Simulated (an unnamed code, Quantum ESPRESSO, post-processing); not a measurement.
# honeycomb SnS, 2 layers, AB' stacking: response to a perpendicular field, part 5 of 6

How does honeycomb SnS, 2 layers, AB' stacking respond to a gate-like field without added charge?

Quantum ESPRESSO 7.5; plane-wave DFT, PBE, GBRV ultrasoft pseudopotentials; geometry and cross-check by the unnamed code with PAW datasets.

So far. Step 11 (SCF with pw.x: field -0.2 V/Å): The dipole goes from 0.1348 to 0.0268 e Å, 0.5405 e Å per V/Å. Step 12 (Potential by pp.x): The slope in the vacuum is -0.200 eV/Å for an applied -0.20 V/Å, as it should be.

## Step 13: Bands along a path: field -0.2 V/Å

The input, f3.bands.in:

```
&control
  prefix = 'f3.bands'
  outdir = './out'
  pseudo_dir = './pseudo'
  calculation = 'bands'
  tefield = .true.
  dipfield = .true.
/
&system
  ibrav = 0
  nat = 4
  ntyp = 2
  ecutwfc = 40
  ecutrho = 200
  occupations = 'smearing'
  smearing = 'fd'
  degauss = 0.004
  edir = 3
  emaxpos = 0.97
  eopreg = 0.04
  eamp = -0.00388938
  nbnd = 26
/
&electrons
  conv_thr = 1e-07
  mixing_beta = 0.4
  electron_maxstep = 120
  mixing_mode = 'local-TF'
/
ATOMIC_SPECIES
  S   32.0600  s_pbe_v1.4.uspp.F.UPF
  Sn  118.7100  sn_pbe_v1.4.uspp.F.UPF
CELL_PARAMETERS angstrom
  3.73292319772542 0.00000000000000 -0.00000000000000
  -1.86646159886271 3.23280631960645 -0.00000000000000
  -0.00000000000000 -0.00000000000000 23.22000000000000
ATOMIC_POSITIONS crystal
  S   0.666666666667 0.333333333333 0.372253343987
  Sn  0.333333333333 0.666666666667 0.435110463538
  S   0.666666666667 0.333333333333 0.564579380667
  Sn  -0.000000000000 -0.000000000000 0.628056811809
K_POINTS crystal_b
4
  0.0000000000 0.0000000000 0.0000000000 14
  0.5000000000 0.0000000000 0.0000000000 14
  0.3333333333 0.3333333333 0.0000000000 14
  0.0000000000 0.0000000000 0.0000000000 1
```

Launch:

```
> cp -r out/f3.save out/f3.bands.save
> cp out/f3.xml out/f3.bands.xml
> OMP_NUM_THREADS=1 mpirun -n 4 pw.x -nk 4 -in f3.bands.in > f3.bands.out
```

Numbers of over 12 decimals in the logs are rounded to 6 here.

Output:

```text
[banner, memory and clock lines left out]
Program PWSCF v.7.5 starts
[citation notice left out]

[...]
bravais-lattice index     =            0
     lattice parameter (alat)  =       7.0542  a.u.
     unit-cell volume          =    1890.9827 (a.u.)^3
     number of atoms/cell      =            4
     number of atomic types    =            2
     number of electrons       =        40.00
     number of Kohn-Sham states=           26
     kinetic-energy cutoff     =      40.0000  Ry
     charge density cutoff     =     200.0000  Ry
     Exchange-correlation=  SLA  PW   PBX  PBC
                           (   1   4   3   4   0   0   0)

[...]
PseudoPot. # 1 for S  read from file:
     ./pseudo/s_pbe_v1.4.uspp.F.UPF
     Pseudo is Ultrasoft + core correction, Zval =  6.0
     Generated by new atomic code, or converted to UPF format
     Using radial grid of  907 points,  6 beta functions with:
                l(1) =   0
                l(2) =   0
                l(3) =   1
                l(4) =   1
                l(5) =   2
                l(6) =   2
     Q(r) pseudized with  8 coefficients,  rinner =    1.300   1.300   1.300
                                                       1.300   1.300

     PseudoPot. # 2 for Sn read from file:
     ./pseudo/sn_pbe_v1.4.uspp.F.UPF
     Pseudo is Ultrasoft + core correction, Zval = 14.0
     Generated by new atomic code, or converted to UPF format
     Using radial grid of  891 points,  6 beta functions with:
                l(1) =   0
                l(2) =   0
                l(3) =   1
                l(4) =   1
                l(5) =   2
                l(6) =   2
     Q(r) pseudized with  8 coefficients,  rinner =    1.350   1.350   1.350
                                                       1.350   1.350

     atomic species   valence    mass     pseudopotential
     S                 6.00    32.06000     S ( 1.00)
     Sn               14.00   118.71000     Sn( 1.00)

     No symmetry found

[...]
number of k points=    43  Fermi-Dirac smearing, width (Ry)=  0.0040
[...]
Dense  grid:    90185 G-vectors     FFT dimensions: (  32,  32, 200)

     Smooth grid:    64599 G-vectors     FFT dimensions: (  30,  30, 180)

     The potential is recalculated from file :
     ./out/f3.bands.save/charge-density

     negative rho (up, down):  5.143E-05 0.000E+00

     Adding external electric field

     Computed dipole along edir(3) :
        Dipole                0.0506 Ry au,          0.1285 Debye
        Dipole field          0.0003 Ry au,

        E field amplitude [Ha a.u.]: -3.8894E-03
        Potential amp.       -0.3560 Ry
        Total length         42.1243 bohr

     Starting wfcs are   26 randomized atomic wfcs

     Band Structure Calculation
     Davidson diagonalization with overlap

     ethr =  2.50E-10,  avg # of iterations = 54.1

     End of band structure calculation

          k = 0.0000 0.0000 0.0000 (  8027 PWs)   bands (ev):

   -22.3701 -22.3701 -22.2731 -22.2693 -22.2693 -21.3829 -21.3829 -21.2888
   -21.2841 -21.2841 -14.7207 -13.6634  -7.9052  -6.5499  -2.6926  -2.5771
    -2.5771  -1.5244  -1.5244  -0.8380   0.7261   2.3425   2.6703   3.4008
     3.4008   3.9559

          k = 0.0357 0.0206 0.0000 (  8025 PWs)   bands (ev):

   -22.3703 -22.3693 -22.2729 -22.2697 -22.2694 -21.3831 -21.3821 -21.2885
   -21.2845 -21.2842 -14.7087 -13.6513  -7.8966  -6.5466  -2.7591  -2.5937
    -2.5847  -1.6189  -1.5411  -0.8076   0.7925   2.3915   2.6917   3.3378
     3.4131   3.9756

[...]
```

Numbers from this step:

* valence top, on the run's zero: -0.6632 eV
* conduction bottom, on the run's zero: 0.03092 eV
* gap by band count: 0.6941 eV

Band numbers count within the set of bands kept for display. The electronic bands at the labelled points (eV, zero at the highest filled level of the SCF mesh; v1 is the highest filled band, c1 the lowest empty one):

| point | v4 | v3 | v2 | v1 | c1 | c2 | c3 | c4 |
| --- | --- | --- | --- | --- | --- | --- | --- | --- |
| Γ | -1.91 | -0.86 | -0.86 | -0.17 | 1.39 | 3.01 | 3.34 | 4.07 |
| halfway | -2.49 | -1.60 | -1.44 | -0.18 | 1.65 | 2.58 | 3.28 | 4.18 |
| M | -2.96 | -2.17 | -1.92 | -0.81 | 0.70 | 2.10 | 2.81 | 3.89 |
| halfway | -3.09 | -2.39 | -1.99 | -0.75 | 1.08 | 2.16 | 3.19 | 3.46 |
| K | -3.61 | -2.26 | -1.87 | -0.89 | 1.13 | 2.02 | 2.47 | 4.25 |
| halfway | -2.80 | -2.04 | -1.54 | -0.19 | 1.84 | 2.97 | 3.29 | 3.63 |
| Γ | -1.91 | -0.86 | -0.86 | -0.17 | 1.39 | 3.01 | 3.34 | 4.07 |

Upper empty bands that drop with the field can be states of the vacuum, held by the sawtooth; they depend on the cell's width.

Along this path the valence top lies between K and Γ and the conduction bottom at M.

## Step 14: Valence density

plot_num = 0 writes the valence density.

The input, f0.rho.in:

```
&inputpp
  prefix = 'f0'
  outdir = './out'
  filplot = 'f0.rho.dat'
  plot_num = 0
/
```

Launch:

```
> OMP_NUM_THREADS=1 mpirun -n 4 pp.x -in f0.rho.in > f0.rho.out
```

Output:

```text
[banner, memory and clock lines left out]
Program POST-PROC v.7.5 starts

          URL

     ./out/f0.save/

     IMPORTANT: XC functional enforced from input :
     Exchange-correlation= PBE
                           (   1   4   3   4   0   0   0)
     Any further DFT definition will be discarded
     Please, verify this is what you really want

     negative rho (up, down):  5.280E-05 0.000E+00

     Adding external electric field

     Computed dipole along edir(3) :
        Dipole                0.2548 Ry au,          0.6477 Debye
        Dipole field          0.0017 Ry au,

        Potential amp.       -0.1427 Ry
        Total length         42.1243 bohr

     Calling punch_plot, plot_num =   0
     Writing data to file  f0.rho.dat
     Message from routine chdens:
     namelist plot not found or invalid, exiting
```

Read from the output:

* electrons by integration: 40.00 e

Mean over planes. The valence density, planar mean by z:

z (Å), valence density, planar mean (e/Å³) and a bar:
```
        5       0.00 
        6       0.00 
        7       0.01 
        8       0.21 ######
        9       0.37 ###########
       10       1.02 ##############################
       11       0.15 ####
       12       0.08 ##
       13       0.33 ##########
       14       0.48 ##############
       15       0.61 ##################
       16       0.05 #
       17       0.00 
       18       0.00 
       19       0.00
```

Valence density in the ca plane at fractional y = 0.333, with atoms of S within 0.2 Å of it. It is the smooth field of the valence electrons, not physical close to the nuclei.

Values in units of 1e-1 e/Å³, 6 rows by 16 columns, each cell a mean:
```
0.0 0.0 0.0 0.0 0.0 0.1 2.5 7.4 3.2 0.9 0.9 5.9 5.7 1.6 0.4 0.1
0.0 0.0 0.0 0.0 0.0 0.2 5.8 8.6 4.9 0.6 1.8 9.0 7.9 1.4 0.2 0.0
0.0 0.0 0.0 0.0 0.0 0.2 4.9 9.1 4.5 0.6 1.5 8.5 7.8 1.4 0.3 0.0
0.0 0.0 0.0 0.0 0.0 0.1 1.5 4.7 2.7 1.2 0.7 3.6 3.9 1.8 0.6 0.1
0.0 0.0 0.0 0.0 0.0 0.0 0.3 1.1 2.6 2.2 0.5 0.7 1.7 2.9 1.0 0.1
0.0 0.0 0.0 0.0 0.0 0.0 0.5 1.6 2.4 1.8 0.5 1.1 2.0 2.7 0.9 0.1
```
Columns run along c (16.0 Å, from fractional 0.06 to 0.75 of the cell), rows up along a (3.7 Å). Atoms in or near the plane, at fractional coordinates: S at (0.37, 0.67), S at (0.56, 0.67).

The density integrates to 40.000 electrons, as the 40 of the input ask.

## Step 15: Valence density

The input, f2.rho.in:

```
&inputpp
  prefix = 'f2'
  outdir = './out'
  filplot = 'f2.rho.dat'
  plot_num = 0
/
```

Launch:

```
> OMP_NUM_THREADS=1 mpirun -n 4 pp.x -in f2.rho.in > f2.rho.out
```

## Step 16: Charge moved by a field of 0.2 V/Å

This step gave:

| Property | Result |
| --- | --- |
| largest charge moved across a plane | 0.001114 e/Å² |
| dipole step | -1.607 eV |

The planar mean oscillates, so the rows of the table below give means over windows of 1 Å about each position, cut where the curve ends. Its maxima inside the range that stand out by 2 % of the span (Å: e/Å³): 7.8: 7.1e-4, 10.2: -4.4e-5, 12.4: 2.4e-4, 14.6: -3.6e-5. Its minima: 9.9: -1.4e-4, 11.3: -2.3e-4, 14.3: -1.1e-4, 15.9: -6.7e-4.

The planar mean by z; means over each step:

z (Å), planar mean (e/Å³) and a bar from the least value:
```
        2    0.00000 ###############
        3    0.00000 ###############
        4    0.00000 ################
        5    0.00001 ################
        6    0.00006 #################
        7    0.00036 #########################
        8    0.00055 ##############################
        9    0.00012 ###################
       10   -0.00009 #############
       11   -0.00015 ############
       12    0.00007 #################
       13    0.00016 ####################
       14   -0.00004 ##############
       15   -0.00016 ###########
       16   -0.00059 
       17   -0.00025 #########
       18   -0.00005 ##############
       19   -0.00001 ###############
       20    0.00000 ###############
       21    0.00000 ###############
       22    0.00000 ###############
```

The running integral, electrons below z by z:

z (Å), running integral, electrons below z (e/Å²) and a bar:
```
        3    0.00000 
        4    0.00000 
        5    0.00000 
        6    0.00003 #
        7    0.00021 ######
        8    0.00081 ######################
        9    0.00109 ##############################
       10    0.00105 ############################
       11    0.00096 ##########################
       12    0.00085 #######################
       13    0.00105 #############################
       14    0.00110 ##############################
       15    0.00102 ############################
       16    0.00056 ###############
       17    0.00013 ###
       18    0.00002 #
       19    0.00000 
       20    0.00000 
       21    0.00000
```

## Step 17: Polarisability from the dipole between 0 and 0.1 V/A

This step gave:

```
change of slope in the vacuum : 0.09997 eV/Å
polarisability a cell         : 7.725 Å³
sheet polarisability 4πα/A    : 8.044 Å
```

Table of change of the potential energy, second field less first by z:

| z (Å) | change of the potential energy, second field less first (eV) |
| --- | --- |
| 0.0 | -0.404 |
| 0.5 | -0.734 |
| 1.0 | -0.684 |
| 1.5 | -0.634 |
| 2.0 | -0.584 |
| 2.5 | -0.534 |
| 3.0 | -0.484 |
| 3.5 | -0.434 |
| 4.0 | -0.384 |
| 4.5 | -0.334 |
| 5.0 | -0.284 |
| 5.5 | -0.234 |
| 6.0 | -0.185 |
| 6.5 | -0.137 |
| 7.0 | -0.0919 |
| 7.5 | -0.0551 |
| 8.0 | -0.0321 |
| 8.5 | -0.0224 |
| 9.0 | -0.0195 |
| 9.5 | -0.0194 |
| 10.0 | -0.0184 |
| 10.5 | -0.0152 |
| 11.0 | -0.0105 |
| 11.5 | -0.00239 |
| 12.0 | 0.00920 |
| 12.5 | 0.0190 |
| 13.0 | 0.0239 |
| 13.5 | 0.0251 |
| 14.0 | 0.0248 |
| 14.5 | 0.0257 |
| 15.0 | 0.0284 |
| 15.5 | 0.0341 |
| 16.0 | 0.0497 |
| 16.5 | 0.0794 |
| 17.0 | 0.119 |
| 17.5 | 0.165 |
| 18.0 | 0.213 |
| 18.5 | 0.263 |
| 19.0 | 0.312 |
| 19.5 | 0.362 |
| 20.0 | 0.412 |
| 20.5 | 0.462 |
| 21.0 | 0.512 |
| 21.5 | 0.562 |
| 22.0 | 0.612 |
| 22.5 | 0.662 |
| 23.0 | -0.0666 |

## Step 18: Dipole against field

The dipole along the normal, dipole moment by applied field:

| applied field (V/Å) | dipole along the normal, dipole moment (e·Å) |
| --- | --- |
| -0.200 | 0.0268 |
| 0.000 | 0.135 |
| 0.100 | 0.188 |
| 0.200 | 0.242 |

## Step 19: Cross-check with the unnamed code: field 0.1 V/Å

As a check, the same structure is run in the unnamed code.

Level of this step: plane-wave DFT, PBE, unnamed-code PAW (unnamed code).

The input, input.yaml:

```yaml
crystal:
  lattice:
    - [3.7329231977, 0.0, 0.0]
    - [-1.8664615989, 3.2328063196, 0.0]
    - [0.0, 0.0, 23.22]
  atoms:
    - { symbol: S, position: [0.6666666667, 0.3333333333, 0.372253344] }
    - { symbol: Sn, position: [0.3333333333, 0.6666666667, 0.4351104635] }
    - { symbol: S, position: [0.6666666667, 0.3333333333, 0.5645793807] }
    - { symbol: Sn, position: [0.0, 0.0, 0.6280568118] }
kpoints:
  mp_grid: { grid: [12, 12, 1] }
hamiltonian:
  xc: pbe
scf:
  occupations: { method: fermi_dirac, width: 0.054 }
  convergence: { dr2_threshold: 1.0e-09 }
efield:
  axis: 3
  dipole_correction: true
  ramp_position: 0.97
  ramp_width: 0.04
  amplitude: 0.1
output:
  write_potential: true
  write_density: true
  volumetric_format: npy
```

Launch:

```
> dft run input.yaml --threads 4 --pin off --max-ram 8192MiB --backend cpu --events-out ev --progress --plain --runs-dir out
```

Output:

```text
[...]
Crystal: 4 atoms, lattice volume = 280.215 Å³
Basis set: ecut = 420 eV, 5477 PW (Γ)
Bands: 24, of which v1, the nominal top of the filled ones, is band 20 counted from 1 (19 counted from 0)
Symmetry: 6 space group operations
[...]
k-points: 19 of 144 (time reversal used)
[...]
SCF iter   1: F=—  HF=-13854.693040 eV  |F-HF|=—  |Δ(HF+E_count)|=         —  Δρ=2.22e-2  dr2=4.03e0  ethr=3.10e-3  p=0.056 e·Å  D=3.61e-2 V/Å  ΔV_dip=-0.84 eV  dr2_dipole=8.07e-1  V_vac-E_F(+/−)=6.06/4.76 eV  ⟨swp⟩=8.7  Hψ=2540  notcnv=0
[...]
SCF iter  14: F=-13853.867264 eV  HF=-13853.867264 eV  |F-HF|=4.11e-10  |Δ(HF+E_count)|=   2.18e-9  Δρ=4.77e-7  dr2=4.58e-10  ethr=2.50e-12  p=0.190 e·Å  D=1.22e-1 V/Å  ΔV_dip=-2.84 eV  dr2_dipole=7.90e-12  V_vac-E_F(+/−)=4.40/5.11 eV  ⟨swp⟩=2.6  Hψ=1616  notcnv=0
SCF 1 converged in 14 iterations: F = -13853.867264 eV  dr2 = 4.58e-10
[...]
WARN: The output density's exchange-correlation potential varies sharply where the density is thin. Do not read a vacuum level from v_tot or v_xc, or from such a field of the output density. On a cell that repeats whose density bears no net charge and no dipole along the vacuum's axis use v_es (v_loc + v_h of the components); under efield.dipole_correction with no amplitude use v_es + v_field, which holds any externa [...]
SCF converged after 14 iterations
Free energy (F): -13853.867264 eV
[...]
Internal energy: -13853.867191 eV  (E = F + TS)
E sigma→0 (E₀):  -13853.867228 eV
Entropy (-TS):   -0.000073 eV (-0.018 meV/atom)
Fermi energy:    -0.175622 eV
Dipole field:    D = 0.122377 V/Å  (p = 0.189509 e·Å, saw-weighted, corrected)
Work function:   not extracted (applied field tilts the vacuum); planar V_es + V_field profile in the machine report
[...]
--- Band table (eV; the first three rows and the last of 19) ---
  k-point 0: bands = [... 16 lower, -2.4143, -1.4884, -1.4884, -0.7795, 0.9308, 2.4051, 3.5694, 3.5694]
  k-point 1: bands = [... 16 lower, -2.4087, -1.9219, -1.5758, -0.6713, 1.2466, 2.6081, 3.2861, 3.6291]
  k-point 2: bands = [... 16 lower, -2.7232, -2.2383, -1.7981, -0.6247, 1.5498, 2.4840, 2.9871, 3.7149]
  k-point 18: bands = [... 16 lower, -4.1290, -2.8974, -2.3614, -1.5072, 0.6325, 1.3996, 1.9738, 3.7899]
```

Wall time 4.4 s (4 threads); peak memory 0.54 GiB; 17 s of CPU time.

Read from the output:

| Property | Result |
| --- | --- |
| free energy | -13853.8673 eV |
| Fermi energy | -0.1756 eV |
| gap by band count | 0.8013 eV |
| dipole along the normal | 0.1895 e·Å |

At 0.1 V/Å the unnamed code's dipole is 0.1895 e Å against 0.1885 from pw.x.

## Step 20: Cross-check with the unnamed code: field -0.1 V/Å

input.yaml, as its differences from the input of step 19:

```diff
@@ -22,3 +22,3 @@
   ramp_width: 0.04
-  amplitude: 0.1
+  amplitude: -0.1
 output:
```

Output:

```text
[...]
Crystal: 4 atoms, lattice volume = 280.215 Å³
Basis set: ecut = 420 eV, 5477 PW (Γ)
Bands: 24, of which v1, the nominal top of the filled ones, is band 20 counted from 1 (19 counted from 0)
Symmetry: 6 space group operations
[...]
k-points: 19 of 144 (time reversal used)
[...]
--- Band table (eV; the first three rows and the last of 19) ---
  k-point 0: bands = [... 16 lower, -2.5250, -1.5081, -1.5081, -0.8209, 0.7972, 2.3721, 2.9920, 3.4569]
  k-point 1: bands = [... 16 lower, -2.5197, -1.9385, -1.5955, -0.7122, 1.1034, 2.5690, 3.0850, 3.2111]
  k-point 2: bands = [... 16 lower, -2.8070, -2.3351, -1.8180, -0.6631, 1.4053, 2.3911, 2.8989, 3.4921]
  k-point 18: bands = [... 16 lower, -4.2315, -2.9146, -2.4849, -1.5430, 0.5153, 1.3675, 1.8543, 3.6521]
[key lines of the parts left out:]
SCF converged after 14 iterations
Free energy (F): -13853.840105 eV
Fermi energy:    -0.250203 eV
Dipole field:    D = 0.052907 V/Å  (p = 0.081930 e·Å, saw-weighted, corrected)
```

Elapsed: 4.5 s, on 4 threads; peak memory 0.54 GiB.

This step gave:

```
free energy             : -13853.8401 eV
energy at zero smearing : -13853.8400 eV
Fermi energy            : -0.2502 eV
gap by band count       : 0.7288 eV
dipole along the normal : 0.08193 e·Å
```

## Step 21: Dipole against field, the unnamed code

Dipole along the normal, dipole moment against applied field:

| applied field (V/Å) | dipole along the normal, dipole moment (e·Å) |
| --- | --- |
| -0.1000 | 0.0819 |
| 0.0000 | 0.136 |
| 0.1000 | 0.190 |

(Continued in part 6 of 6.)

[Logs are printed without paths, hosts, clocks, repeated set-up lines and the standing remarks that a program may print on its own settings, such as how far it seeks lower states.]

[Hosts, paths, dates, database ids (printed as entryN), source tags and the programs' standing remarks are cut or masked in the printed files.]

[Maps of the electrostatic potential energy from the unnamed code leave out the sawtooth potential of an applied field or a dipole correction, so their vacuum need not be flat; planar profiles and work functions include it.]
